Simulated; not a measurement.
# 3-layer 1T-SnS2 (AA) in a perpendicular field

Wanted: the out-of-plane response of the 3-layer 1T-SnS2 (AA). A positive field points along +c.

Program: an electronic-structure code. Level of theory: plane-wave DFT, PBE-D3(BJ), built-in PAW. Results are calculated unless marked as measured.

Most raw output is cut from this account.

## Step 1: The starting structure

The cell holds 9 atoms: 6 S and 3 Sn. Its edges and angles: a = 3.700 Å, b = 3.700 Å, c = 53.846 Å, α = 90.0°, β = 90.0°, γ = 120.0°. Regions: layer 1: 1T-SnS2, 3 atoms (2 S and 1 Sn); layer 2: 1T-SnS2, 3 atoms (2 S and 1 Sn); layer 3: 1T-SnS2, 3 atoms (2 S and 1 Sn). Vacuum lies along c.

Structure file:

```cif
data_structure
_symmetry_space_group_name_H-M 'P 1'
_symmetry_Int_Tables_number 1
_cell_length_a 3.7000
_cell_length_b 3.7000
_cell_length_c 53.8455
_cell_angle_alpha 90.000
_cell_angle_beta 90.000
_cell_angle_gamma 120.000
_cell_volume 638.39
loop_
_atom_site_label
_atom_site_type_symbol
_atom_site_fract_x
_atom_site_fract_y
_atom_site_fract_z
_atom_site_occupancy
S1 S 0.66667 0.33333 0.39372 1
Sn2 Sn 0.00000 0.00000 0.41057 1
S3 S 0.33333 0.66667 0.42743 1
S4 S 0.66667 0.33333 0.48314 1
Sn5 Sn 0.00000 0.00000 0.50000 1
S6 S 0.33333 0.66667 0.51686 1
S7 S 0.66667 0.33333 0.57257 1
Sn8 Sn 0.00000 0.00000 0.58943 1
S9 S 0.33333 0.66667 0.60628 1
```

## Step 2: Relaxing the slab

The starting cell is a guess, so the in-plane lattice and the atoms are relaxed first, with the slab cut off from its images along the normal.

Contents of input.yaml:

```yaml
crystal:
  lattice:
    - [3.7, 0.0, 0.0]
    - [-1.85, 3.204293994, 0.0]
    - [0.0, 0.0, 53.84550053]
  atoms:
    - { symbol: S, position: [0.6666666667, 0.3333333333, 0.3937190627] }
    - { symbol: Sn, position: [0.0, 0.0, 0.4105743879] }
    - { symbol: S, position: [0.3333333333, 0.6666666667, 0.4274297131] }
    - { symbol: S, position: [0.6666666667, 0.3333333333, 0.4831446748] }
    - { symbol: Sn, position: [0.0, 0.0, 0.5] }
    - { symbol: S, position: [0.3333333333, 0.6666666667, 0.5168553252] }
    - { symbol: S, position: [0.6666666667, 0.3333333333, 0.5725702869] }
    - { symbol: Sn, position: [0.0, 0.0, 0.5894256121] }
    - { symbol: S, position: [0.3333333333, 0.6666666667, 0.6062809373] }
  periodic: [true, true, false]
kpoints:
  mp_grid: { grid: [12, 12, 1] }
hamiltonian:
  xc: pbe
  dispersion: d3bj
scf:
  occupations: { method: fermi_dirac, width: 0.05 }
  convergence: { dr2_threshold: 1.0e-09 }
relax:
  f_tol: 0.004
  max_steps: 90
  cell: {}
output:
  write_potential: true
  write_density: true
  volumetric_format: npy
```

Launch:

```console
$ dft run input.yaml --threads 4 --pin off --max-ram 8192MiB --backend cpu --events-out ev --progress --plain --runs-dir out
```

Elapsed: 2.8 min, on 4 threads of Arm Neoverse V2, shared host; peak memory 1.4 GiB.

Step by step:

| step | energy less that of the first step (eV) | largest force component (eV/Å) | volume (Å³) |
| --- | --- | --- | --- |
| 1 | 0.0000 | 6.1187 | 638.39 |
| 2 | -6.9159 | 3.3150 | 667.05 |
| 3 | -9.4283 | 1.5540 | 664.17 |
| 4 | -10.0180 | 0.3522 | 654.98 |
| 5 | -10.2063 | 0.2128 | 650.48 |
| 6 | -10.3374 | 0.1222 | 643.25 |
| 7 | -10.4290 | 0.0814 | 635.59 |
| 8 | -10.4791 | 0.0329 | 629.16 |
| 9 | -10.4935 | 0.0138 | 626.62 |
| 10 | -10.4932 | 0.0615 | 629.64 |
| 11 | -10.4948 | 0.0018 | 627.90 |
| 12 | -10.4949 | 0.0005 | 627.75 |
| 13* | -10.4940 | 0.0005 | 627.75 |
| 14 | -10.4941 | 0.0016 | 627.35 |
| 15* | -10.4940 | 0.0016 | 627.35 |

Relaxation steps marked * repeat the geometry before them on a plane-wave basis chosen anew for their cell, so energy and pressure can jump there.

The run keeps the 12 symmetry operations that it works with, so distortions that break them were not tested.

| cell as run | before | after | change |
| --- | --- | --- | --- |
| a (Å) | 3.700 | 3.668 | -0.9 % |
| b (Å) | 3.700 | 3.668 | -0.9 % |

The atoms that moved most (Å, along periodic axes as changes of fractional coordinates times the final cell, across vacuum about the mean position):

| atom | dx | dy | dz | length |
| --- | --- | --- | --- | --- |
| S9 | 0.000 | 0.000 | 1.574 | 1.574 |
| S1 | 0.000 | 0.000 | -1.574 | 1.574 |
| Sn8 | 0.000 | 0.000 | 0.999 | 0.999 |
| Sn2 | 0.000 | 0.000 | -0.999 | 0.999 |
| S4 | 0.000 | 0.000 | -0.572 | 0.572 |
| S6 | 0.000 | 0.000 | 0.572 | 0.572 |
| S7 | 0.000 | 0.000 | 0.427 | 0.427 |
| S3 | 0.000 | 0.000 | -0.427 | 0.427 |

The lattice constant a goes from 3.700 to 3.668 Å.

## Step 3: Single point, field 0, start network

A sawtooth potential applies the field, turning back in the middle of the vacuum. With the dipole correction the typed value is the field outside the slab. The induced dipole is small, so the SCF threshold is tight.

The cell differs from the one that the last finished run ended in (c 53.846 → 32.594 Å).

Contents of input.yaml:

```yaml
crystal:
  lattice:
    - [3.667885178, 0.0, 0.0]
    - [-1.833942589, 3.1764817423, 0.0]
    - [0.0, 0.0, 32.5940167784]
  atoms:
    - { symbol: S, position: [0.6666666667, 0.3333333333, 0.2761242979] }
    - { symbol: Sn, position: [0.0, 0.0, 0.3216063997] }
    - { symbol: S, position: [0.3333333333, 0.6666666667, 0.3670144218] }
    - { symbol: S, position: [0.6666666667, 0.3333333333, 0.4546173226] }
    - { symbol: Sn, position: [0.0, 0.0, 0.5] }
    - { symbol: S, position: [0.3333333333, 0.6666666667, 0.5453826774] }
    - { symbol: S, position: [0.6666666667, 0.3333333333, 0.6329855782] }
    - { symbol: Sn, position: [0.0, 0.0, 0.6783936003] }
    - { symbol: S, position: [0.3333333333, 0.6666666667, 0.7238757021] }
kpoints:
  mp_grid: { grid: [18, 18, 1] }
  band_path:
    path: [[0, 0, 0], [0.5, 0, 0], [0.33333333, 0.33333333, 0], [0, 0, 0]]
    npoints: 16
hamiltonian:
  xc: pbe
  dispersion: d3bj
scf:
  occupations: { method: fermi_dirac, width: 0.02585 }
  convergence: { dr2_threshold: 1.0e-10 }
efield:
  axis: 3
  dipole_correction: true
  ramp_position: 0.97
  ramp_width: 0.06
  amplitude: 0
output:
  dos: { projected: true, e_range: [-6, 5] }
  write_potential: true
  write_density: true
  volumetric_format: npy
  elf: true
```

Elapsed: 42 s, on 4 threads; peak memory 1.2 GiB; 2.7 min of CPU time.

Numbers from this step:

| Quantity | Value |
| --- | --- |
| gap on the k-mesh | 1.468 eV |
| dipole along the normal | 1.02e-6 e·Å |
| gap along the path | 1.461 eV |
| smallest direct gap along the path | 1.713 eV |
| ionisation energy, upper face | 6.673 eV |
| electron affinity, upper face | 5.212 eV |
| gap, the smaller of path and mesh | 1.461 eV |

Running mean over a fixed 2.8 Å (it still follows the layers) of the planar mean; the ramp of the sawtooth is left out. Table of electron's electrostatic potential energy less the Fermi level by z:

| z (Å) | electron's electrostatic potential energy less the Fermi level (eV) |
| --- | --- |
| 3.5 | 5.93 |
| 4.0 | 5.93 |
| 4.5 | 5.93 |
| 5.0 | 5.93 |
| 5.5 | 5.92 |
| 6.0 | 5.90 |
| 6.5 | 5.79 |
| 7.0 | 5.26 |
| 7.5 | 3.71 |
| 8.0 | 1.67 |
| 8.5 | -0.346 |
| 9.0 | -1.98 |
| 9.5 | -3.23 |
| 10.0 | -4.15 |
| 10.5 | -4.34 |
| 11.0 | -4.13 |
| 11.5 | -3.17 |
| 12.0 | -1.96 |
| 12.5 | -0.477 |
| 13.0 | 0.681 |
| 13.5 | 0.885 |
| 14.0 | 0.292 |
| 14.5 | -1.17 |
| 15.0 | -2.49 |
| 15.5 | -3.71 |
| 16.0 | -4.30 |
| 16.5 | -4.34 |
| 17.0 | -3.88 |
| 17.5 | -2.72 |
| 18.0 | -1.45 |
| 18.5 | 0.0625 |
| 19.0 | 0.846 |
| 19.5 | 0.778 |
| 20.0 | -0.188 |
| 20.5 | -1.71 |
| 21.0 | -2.93 |
| 21.5 | -4.01 |
| 22.0 | -4.34 |
| 22.5 | -4.22 |
| 23.0 | -3.46 |
| 23.5 | -2.22 |
| 24.0 | -0.698 |
| 24.5 | 1.28 |
| 25.0 | 3.34 |
| 25.5 | 5.05 |
| 26.0 | 5.74 |
| 26.5 | 5.89 |
| 27.0 | 5.92 |
| 27.5 | 5.92 |
| 28.0 | 5.93 |
| 28.5 | 5.93 |
| 29.0 | 5.93 |

The density of states has structure finer than the step of the table below, so its rows give means over 0.25 eV, whole bins alone (the curve runs from -6 to 2.71 eV). Peaks (eV: height): -2.910: 11.0, -1.810: 11.3, -1.620: 13.5, -1.510: 15.7, -1.420: 21.4, -1.120: 17.7, -1.040: 23.2.

The density of states by energy, zero at the Fermi level of the run, which the smearing sets inside the gap; means over each step:

energy (eV), density of states (states/eV a cell) and a bar:
```
    -5.75        1.3 ###
    -5.50        0.7 #
    -5.25        1.5 ###
    -5.00        4.0 ########
    -4.75        5.3 ###########
    -4.50        4.2 #########
    -4.25        3.6 ########
    -4.00        4.4 #########
    -3.75        5.0 ##########
    -3.50        6.0 #############
    -3.25        7.8 ################
    -3.00        8.2 #################
    -2.75        5.7 ############
    -2.50        5.6 ############
    -2.25        4.5 #########
    -2.00        5.4 ###########
    -1.75        8.1 #################
    -1.50       11.9 #########################
    -1.25       12.3 ##########################
    -1.00       14.3 ##############################
    -0.75        2.9 ######
    -0.50        0.0 
    -0.25        0.0 
     0.00        0.0 
     0.25        0.0 
     0.50        0.0 
     0.75        0.8 ##
     1.00        2.2 #####
     1.25        3.0 ######
     1.50        5.0 ##########
     1.75        5.5 ############
     2.00        5.9 ############
     2.25        1.8 ####
     2.50        0.0
```

Projected DOS per atom over height of the atomic layer and energy from the Fermi level. Layers: S Sn S S Sn S S Sn S from below.

Ten even steps from '0' (0.00 states/eV) to '9' (2.29 states/eV), each cell a mean:
```
000000000
121121121
232121232
121121121
010000010
000000000
000000000
000000000
000101000
909909909
808505808
503404305
302303203
313313313
424323424
323323323
212212212
112212211
222222222
111111111
000000000
000000000
```
Columns: height of the atomic layer (Å) from 9 to 23.6 (not evenly spaced); rows upwards: energy from the Fermi level (eV) from -5.96 to 2.68.

Electronic bands along the path, in eV, zero at the Fermi level of the run, which the smearing sets inside the gap:

| point | band 36 | band 37 | band 38 | band 39 | band 40 | band 41 | band 42 | band 43 |
| --- | --- | --- | --- | --- | --- | --- | --- | --- |
| Γ | -0.96 | -0.95 | -0.92 | -0.92 | 1.29 | 1.74 | 2.18 | 2.95 |
| halfway | -1.07 | -0.94 | -0.90 | -0.84 | 1.48 | 1.73 | 1.95 | 3.97 |
| M | -1.34 | -1.29 | -1.13 | -1.00 | 0.72 | 0.73 | 0.93 | 3.79 |
| halfway | -1.54 | -1.43 | -1.21 | -1.07 | 1.39 | 1.49 | 1.58 | 4.61 |
| K | -1.51 | -1.51 | -1.12 | -1.12 | 1.38 | 1.78 | 2.17 | 4.81 |
| halfway | -1.59 | -1.34 | -0.96 | -0.82 | 1.98 | 2.01 | 2.02 | 4.63 |
| Γ | -0.96 | -0.95 | -0.92 | -0.92 | 1.29 | 1.74 | 2.18 | 2.95 |

ELF in the ca plane at fractional y = 0.000, with atoms of Sn within 0.2 Å of it. It is the smooth field of the valence electrons, not physical close to the nuclei.

Values, 6 rows by 16 columns, each cell a mean:
```
0.00 0.00 0.00 0.00 0.00 0.00 0.03 0.17 0.16 0.16 0.16 0.02 0.04 0.20 0.12 0.20
0.00 0.00 0.00 0.00 0.00 0.04 0.28 0.49 0.29 0.30 0.48 0.15 0.24 0.48 0.26 0.34
0.00 0.00 0.00 0.00 0.00 0.13 0.59 0.72 0.35 0.36 0.72 0.31 0.45 0.69 0.26 0.46
0.00 0.00 0.00 0.00 0.00 0.10 0.53 0.69 0.34 0.36 0.69 0.28 0.41 0.66 0.27 0.44
0.00 0.00 0.00 0.00 0.00 0.02 0.17 0.36 0.25 0.26 0.35 0.09 0.15 0.36 0.24 0.29
0.00 0.00 0.00 0.00 0.00 0.00 0.02 0.14 0.12 0.13 0.14 0.01 0.02 0.18 0.08 0.17
```
Columns run along c (16.0 Å, from fractional 0.05 to 0.54 of the cell), rows up along a (3.7 Å). Atoms in or near the plane, at fractional coordinates: Sn at (0.32, 0.00), Sn at (0.50, 0.00).

Valence density in the ca plane at fractional y = 0.000, with atoms of Sn within 0.2 Å of it. It is the smooth field of the valence electrons, not physical close to the nuclei.

Values in units of 1e0 e/Å³, 6 rows by 16 columns, each cell a mean:
```
0.0 0.0 0.0 0.0 0.0 0.0 0.0 0.1 3.7 3.4 0.1 0.0 0.0 0.2 5.0 2.0
0.0 0.0 0.0 0.0 0.0 0.0 0.1 0.2 0.4 0.4 0.2 0.1 0.1 0.2 0.5 0.4
0.0 0.0 0.0 0.0 0.0 0.0 0.1 0.3 0.2 0.2 0.3 0.1 0.1 0.3 0.2 0.2
0.0 0.0 0.0 0.0 0.0 0.0 0.1 0.3 0.2 0.2 0.3 0.1 0.1 0.3 0.2 0.2
0.0 0.0 0.0 0.0 0.0 0.0 0.0 0.2 0.9 0.8 0.2 0.0 0.1 0.2 1.1 0.6
0.0 0.0 0.0 0.0 0.0 0.0 0.0 0.1 5.5 5.1 0.1 0.0 0.0 0.2 7.5 2.9
```
Columns run along c (16.0 Å, from fractional 0.05 to 0.54 of the cell), rows up along a (3.7 Å). Atoms in or near the plane, at fractional coordinates: Sn at (0.32, 0.00), Sn at (0.50, 0.00).

Electrostatic potential energy in the ca plane at fractional y = 0.000, with atoms of Sn within 0.2 Å of it. With pseudopotentials it is smooth inside the atoms' cores, unlike the true potential.

Ten even steps from '0' (-17 eV) to '9' (7 eV), each cell a mean:
```
99999999999999999999850799227899999985079922
99999999999999999999862031057899999986203105
99999999999999999998876322578899999887632257
99999999999999999998777767777789998877776777
99999999999999999987677888876789998767788887
99999999999999999987777777777789998777777777
99999999999999999998877545677889999877754567
99999999999999999999874000268899999987400026
99999999999999999999850386037899999985038603
99999999999999999999740899317899999974099931
```
Columns run along c (16.0 Å, from fractional 0.05 to 0.54 of the cell; values clipped at the 3rd and 97th percentile), rows up along a (3.7 Å). Atoms in or near the plane, at fractional coordinates: Sn at (0.32, 0.00), Sn at (0.50, 0.00).

The gap is 1.46 eV, with the valence edge 6.67 eV and the conduction edge 5.21 eV under the upper vacuum level.

## Step 4: Single point, field 0.1 V/Å

input.yaml, as its differences from that of step 3:

```diff
@@ -29,7 +29,6 @@
   dipole_correction: true
-  ramp_position: 0.97
-  ramp_width: 0.06
-  amplitude: 0
+  ramp_position: 0.9616
+  ramp_width: 0.0767
+  amplitude: 0.1
 output:
-  dos: { projected: true, e_range: [-6, 5] }
   write_potential: true
@@ -37,2 +36 @@
   volumetric_format: npy
-  elf: true
```

Elapsed: 43 s, on 4 threads; peak memory 1.1 GiB.

The dipole is 0.0946 e·Å, and the gap 1.396 eV.

## Step 5: Atoms held, field -0.1 V/Å

input.yaml, as its differences from that of step 4:

```diff
@@ -31,3 +31,3 @@
   ramp_width: 0.0767
-  amplitude: 0.1
+  amplitude: -0.1
 output:
```

Elapsed: 44 s, on 4 threads; peak memory 1.1 GiB.

The dipole is -0.0946 e·Å, and the gap 1.396 eV.

## Step 6: Single point, field 0.2 V/Å

input.yaml, as its differences from that of step 5:

```diff
@@ -31,3 +31,3 @@
   ramp_width: 0.0767
-  amplitude: -0.1
+  amplitude: 0.2
 output:
```

It took 39 s on 4 threads; peak memory 1.1 GiB.

The dipole is 0.189 e·Å, and the gap 1.267 eV.

## Step 7: Single point, field 0.3 V/Å

input.yaml, as its differences from that of step 6:

```diff
@@ -29,5 +29,5 @@
   dipole_correction: true
-  ramp_position: 0.9616
-  ramp_width: 0.0767
-  amplitude: 0.2
+  ramp_position: 0.9594
+  ramp_width: 0.0811
+  amplitude: 0.3
 output:
```

Run time: 40 s. Hardware: 4 threads; peak memory 1.1 GiB; 2.6 min of CPU time.

The dipole is 0.284 e·Å, and the gap 1.106 eV.

## Step 8: Response, atoms held

This step: plane-wave DFT, PBE-D3(BJ), built-in PAW; response to a field along the normal, atoms held.

The dipoles give the slope, and the difference of two potentials shows where the field is screened.

This step gave:

```yaml
equivalent_conductor_thickness_p_eps_0ae: 14.69 Å
distance_between_the_outer_atoms: 14.59 Å
```

Dipole of the cell against applied field:

| applied field (V/Å) | dipole of the cell (e·Å) |
| --- | --- |
| -0.100 | -0.0946 |
| 0.000 | 1.0e-6 |
| 0.100 | 0.0946 |
| 0.200 | 0.189 |
| 0.300 | 0.284 |

Local field over the applied field, running mean. From the potentials at -0.1 and 0.1 V/Å; running mean over 2.8 Å. Local field over applied field against z:

z (Å), local field over applied field and a bar:
```
        5      0.997 ##############################
        6      0.970 #############################
        7      0.819 ########################
        8      0.512 ##############
        9      0.215 #####
       10      0.074 #
       11      0.070 
       12      0.153 ###
       13      0.241 ######
       14      0.227 #####
       15      0.128 ##
       16      0.057 
       17      0.077 #
       18      0.171 ####
       19      0.248 ######
       20      0.213 #####
       21      0.113 ##
       22      0.058 
       23      0.112 ##
       24      0.321 ########
       25      0.645 ###################
       26      0.905 ###########################
       27      0.987 ##############################
       28      0.999 ##############################
```

Electrons, planar mean, per unit field. The induced electron density by z:

z (Å), induced electron density (e/Å³ per V/Å) and a bar from the least value:
```
      4.5    0.00000 ###############
      5.0    0.00001 ###############
      5.5    0.00003 ###############
      6.0    0.00011 ################
      6.5    0.00033 #################
      7.0    0.00090 ###################
      7.5    0.00214 ########################
      8.0    0.00351 ##############################
      8.5    0.00244 #########################
      9.0    0.00110 ####################
      9.5    0.00021 ################
     10.0   -0.00092 ###########
     10.5   -0.00001 ###############
     11.0    0.00096 ###################
     11.5   -0.00018 ##############
     12.0   -0.00094 ###########
     12.5   -0.00163 ########
     13.0   -0.00149 #########
     13.5    0.00047 #################
     14.0    0.00185 #######################
     14.5    0.00121 ####################
     15.0    0.00084 ###################
     15.5   -0.00053 #############
     16.0   -0.00055 #############
     16.5    0.00037 #################
     17.0    0.00073 ##################
     17.5   -0.00071 ############
     18.0   -0.00109 ###########
     18.5   -0.00186 #######
     19.0   -0.00085 ###########
     19.5    0.00120 ####################
     20.0    0.00179 #######################
     20.5    0.00099 ###################
     21.0    0.00049 #################
     21.5   -0.00093 ###########
     22.0   -0.00018 ##############
     22.5    0.00079 ##################
     23.0    0.00014 ################
     23.5   -0.00108 ###########
     24.0   -0.00204 ######
     24.5   -0.00356 
     25.0   -0.00245 #####
     25.5   -0.00107 ###########
     26.0   -0.00040 #############
     26.5   -0.00013 ###############
     27.0   -0.00004 ###############
     27.5   -0.00001 ###############
     28.0    0.00000 ###############
```

The smaller of the gaps on the path and on the k-mesh, counted as 0 under 0.03 eV. Table of gap by applied field:

| applied field (V/Å) | gap (eV) |
| --- | --- |
| -0.100 | 1.40 |
| 0.000 | 1.46 |
| 0.100 | 1.40 |
| 0.200 | 1.27 |
| 0.300 | 1.11 |

By hand: between -0.1 and 0.1 V/Å the dipole changes by 0.1892 e·Å, a slope of 0.9460 e·Å²/V. A perfect conductor of thickness t has p = ε₀AEt, so t = 180.95 × 0.9460 / 11.651 = 14.69 Å (e/ε₀ = 180.95 V·Å, A in Å²).

The induced dipole is that of a conductor 14.69 Å thick.

## Step 9: What came out

| Quantity | Value |
| --- | --- |
| gap without field | 1.46 eV |
| ionisation energy, upper face | 6.67 eV |
| electron affinity, upper face | 5.21 eV |
| equivalent conductor thickness, atoms held | 14.7 Å |

What this shows: The induced dipole equals that of a perfect conductor 14.69 Å thick, while the outer atoms lie 14.59 Å apart; an out-of-plane ε follows only once a thickness t is chosen, by 1 − 1/ε = 14.69 Å / t. The gap goes from 1.46 eV to 1.11 eV at 0.3 V/Å. With the field reversed the gap is 1.40 eV at -0.1 V/Å. Semilocal functionals give gaps that are too small, and excitons are not included. Atoms moved by up to 1.6 Å in the relaxation, so the end structure is to be read from its coordinates and not from the name. Spin-orbit coupling is left out, which matters for the bands of elements this heavy.

[Logs are printed without paths, hosts, clocks, repeated set-up lines and the standing remarks that a program may print on its own settings, such as how far it seeks lower states.]

[Hosts, paths, dates, database ids (printed as entryN), source tags and the programs' standing remarks are cut or masked in the printed files.]

[Maps of the electrostatic potential energy from the program leave out the sawtooth potential of an applied field or a dipole correction, so their vacuum need not be flat; planar profiles and work functions include it.]

[The density of states shown here was stored with 400 of the rows of the run's finer table, so its peaks can read low, often by over a quarter, or be missed, and its means over a window can be off by a tenth or more.]
